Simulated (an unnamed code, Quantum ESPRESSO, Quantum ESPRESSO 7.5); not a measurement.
**Band edges of silicene, 1 layer under strain**

Wanted: deformation of the bands of silicene, 1 layer, driven from Python.

Main program and level: Quantum ESPRESSO 7.5; plane-wave DFT, PBE, GBRV ultrasoft pseudopotentials (geometry by the unnamed code with PAW datasets; geometry under PBE).

This is a report of a sequence of runs, with most program output left out.

## Step 1: The structure

The cell holds 2 atoms: 2 Si. Cell: a = 3.870 Å, b = 3.870 Å, c = 15.450 Å, α = 90.0°, β = 90.0°, γ = 120.0°. It derives from Si. Vacuum lies along c.

## Step 2: Geometry from the unnamed code

A relaxation in the unnamed code fixes the structure of this slab for the runs on it.

input.yaml reads:

```yaml
crystal:
  lattice:
    - [3.87, 0.0, 0.0]
    - [-1.935, 3.3515183126, 0.0]
    - [0.0, 0.0, 15.45]
  atoms:
    - { symbol: Si, position: [0.6666666667, 0.3333333333, 0.4854368932] }
    - { symbol: Si, position: [0.3333333333, 0.6666666667, 0.5145631068] }
kpoints:
  mp_grid: { grid: [12, 12, 1] }
hamiltonian:
  xc: pbe
scf:
  occupations: { method: fermi_dirac, width: 0.05 }
  convergence: { dr2_threshold: 1.0e-08 }
efield:
  axis: 3
  dipole_correction: true
  ramp_position: 0.97
  ramp_width: 0.04
relax:
  f_tol: 0.01
  cell: { fix: [c, alpha, beta] }
output:
  write_potential: true
  write_density: true
  volumetric_format: npy
```

Launch:

```
> dft run input.yaml --threads 2 --pin off --max-ram 4096MiB --backend cpu --events-out ev --progress --plain --runs-dir out
```

Wall time 2.7 s (2 threads of AMD EPYC 7R43, shared host); peak memory 0.44 GiB.

Little changed from the start: no atom moved by 0.005 Å and no cell edge by 0.1 %.

This step gave:

| Item | Value |
| --- | --- |
| free energy | -1270.3403 eV |
| energy at zero smearing | -1270.3394 eV |
| smearing term TS | 0.001930 eV |
| Fermi energy | -2.377 eV |
| gap by band count | 2.69e-6 eV |
| symmetry operations | 6 |
| work function of the upper face | 4.599 eV |
| work function of the lower face | 4.598 eV |
| dipole along the normal | -2.31e-6 e·Å |

## Step 3: Running the series

Under ESM bc1 levels count from the vacuum, or from the mean of the two vacuum levels where the sheet has a dipole, so band edges at unlike strains can be compared.

Level of this step: plane-wave DFT, PBE, GBRV ultrasoft pseudopotentials (Quantum ESPRESSO 7.5).

run.py reads:

```python
import json
import numpy as np
from ase import Atoms
from ase.calculators.espresso import Espresso, EspressoProfile

profile = EspressoProfile(command='mpirun -n 2 pw.x -nk 2', pseudo_dir='../pseudo')
pseudopotentials = {'Si': 'si_pbe_v1.uspp.F.UPF'}
system = {'ecutwfc': 40, 'ecutrho': 200, 'occupations': 'smearing', 'smearing': 'fd', 'degauss': 0.002}


def calculator(name, kpts, **extra):
    data = dict(control=dict(tprnfor=True, verbosity='high', disk_io='none'),
                system=system | extra,
                electrons=dict(conv_thr=1e-09, mixing_beta=0.4, mixing_mode='plain',
                               electron_maxstep=100))
    return Espresso(profile=profile, directory=name, pseudopotentials=pseudopotentials, kpts=kpts, input_data=data)


def centre(atoms):
    z = atoms.positions[:, 2]
    atoms.positions[:, 2] -= (z.max() + z.min()) / 2  # ESM wants the slab about z = 0
    return atoms

sheet = Atoms(
    ['Si', 'Si'],
    scaled_positions=[
        [0.6666666667, 0.3333333333, 0.4854368932],
        [0.3333333333, 0.6666666667, 0.5145631068]],
    cell=[
        [3.869999999974, 0.000000000000, 0.000000000000],
        [-1.934999999987, 3.351518312623, 0.000000000000],
        [0.000000000000, 0.000000000000, 15.450000000000]],
    pbc=True)

rows = []
for strain in [-0.03, -0.015, 0.0, 0.015, 0.03]:
    atoms = sheet.copy()
    atoms.set_cell(sheet.cell.array * [[1 + strain], [1 + strain], [1]], scale_atoms=True)
    atoms = centre(atoms)
    atoms.calc = calculator(f's{strain:+.3f}', (12, 12, 1), assume_isolated='esm', esm_bc='bc1', nbnd=8)
    energy = atoms.get_potential_energy()
    levels = np.array([atoms.calc.get_eigenvalues(kpt=i) for i in range(len(atoms.calc.get_ibz_k_points()))])
    top, bottom = levels[:, 3].max(), levels[:, 4].min()
    direct = (levels[:, 4] - levels[:, 3]).min()
    rows.append([strain, energy, top, bottom, direct])
    print(f'strain {strain:+.3f}: E = {energy:.5f} eV, valence top {top:.3f}, conduction bottom {bottom:.3f}, '
          f'gap {bottom - top:.3f}, least direct gap {direct:.3f} eV')

x, energy, top, bottom, direct = np.array(rows).T
area = np.linalg.norm(np.cross(*sheet.cell[:2]))
stiffness = np.polyfit(x, energy, 2)[0] / area * 16.0218  # C11 + C12, heights clamped
print(f'valence and conduction edges move by {np.polyfit(x, top, 1)[0]:.2f} and {np.polyfit(x, bottom, 1)[0]:.2f} eV per unit biaxial strain')
print(f'C11 + C12 with clamped heights: {stiffness:.1f} N/m')
json.dump(dict(rows=rows, stiffness=stiffness), open('result.json', 'w'))
```

Launch:

```
> OMP_NUM_THREADS=1 python run.py
```

This step gave:

| Property | Result |
| --- | --- |
| biaxial stiffness | 104.8 N/m |

The band edge from the vacuum level by biaxial strain:

```csv
biaxial strain (%),valence top (eV),conduction bottom (eV)
-3.00,-4.54,-4.54
-1.50,-4.57,-4.57
0.00,-4.60,-4.60
1.50,-4.62,-4.62
3.00,-4.64,-4.64
```

The gap by biaxial strain:

```csv
biaxial strain (%),on the mesh (eV),least direct (eV)
-3.00,0,0
-1.50,0,0
0.00,0,0
1.50,0,0
3.00,0,0
```

The energy over the lowest by biaxial strain:

```csv
biaxial strain (%),energy over the lowest (meV)
-3.00,79.7
-1.50,18.0
0.00,0
1.50,20.1
3.00,73.0
```

## Step 4: The script: LDA, GBRV ultrasoft

Level of this step: plane-wave DFT, LDA, GBRV ultrasoft pseudopotentials (Quantum ESPRESSO 7.5).

run.py, as its differences from the input of step 3:

```diff
@@ -6,3 +6,3 @@
 profile = EspressoProfile(command='mpirun -n 2 pw.x -nk 2', pseudo_dir='../pseudo')
-pseudopotentials = {'Si': 'si_pbe_v1.uspp.F.UPF'}
+pseudopotentials = {'Si': 'si_lda_v1.uspp.F.UPF'}
 system = {'ecutwfc': 40, 'ecutrho': 200, 'occupations': 'smearing', 'smearing': 'fd', 'degauss': 0.002}
```

Launch:

```
> OMP_NUM_THREADS=1 python run.py
```

Read from the output:

* biaxial stiffness: 99.87 N/m

The band edge from the vacuum level by biaxial strain:

```csv
biaxial strain (%),valence top (eV),conduction bottom (eV)
-3.00,-4.73,-4.73
-1.50,-4.76,-4.76
0.00,-4.78,-4.78
1.50,-4.81,-4.81
3.00,-4.83,-4.83
```

The gap by biaxial strain:

```csv
biaxial strain (%),on the mesh (eV),least direct (eV)
-3.00,0,0
-1.50,0,0
0.00,0,0
1.50,0,0
3.00,0,0
```

Table of energy over the lowest by biaxial strain:

```csv
biaxial strain (%),energy over the lowest (meV)
-3.00,28.9
-1.50,0
0.00,13.1
1.50,62.4
3.00,143
```

## Step 5: A check by hand

Under equal strain ε in the plane, E = A (C11 + C12) ε². From the points at ±1.5 %: d²E/dε² = (17.97 + 20.09 − 2 × 0.00) meV / 0.015² = 169 eV, and 169/(2 × 12.970 Å²) × 16.02 = 104 N/m.

## Step 6: What came out

| Quantity | Value |
| --- | --- |
| C11 + C12, heights clamped, PBE, GBRV ultrasoft | 105 N/m |
| C11 + C12, heights clamped, LDA, GBRV ultrasoft | 100 N/m |

**Reading.** The sheet's biaxial stiffness comes to 105 N/m (PBE, GBRV ultrasoft). Valence and conduction bands touch at every strain; there is no gap. Heights are clamped under strain, which makes a sheet with several atomic planes too stiff. Zero strain is the PBE cell; under LDA the energy is lowest near -1.2 %, so its stiffness is taken away from its own minimum. Semilocal gaps are too small.

[Logs are printed without paths, hosts, clocks, repeated set-up lines and the standing remarks that a program may print on its own settings, such as how far it seeks lower states.]

[Hosts, paths, dates, database ids (printed as entryN), source tags and the programs' standing remarks are cut or masked in the printed files.]

[Maps of the electrostatic potential energy from the unnamed code leave out the sawtooth potential of an applied field or a dipole correction, so their vacuum need not be flat; planar profiles and work functions include it.]
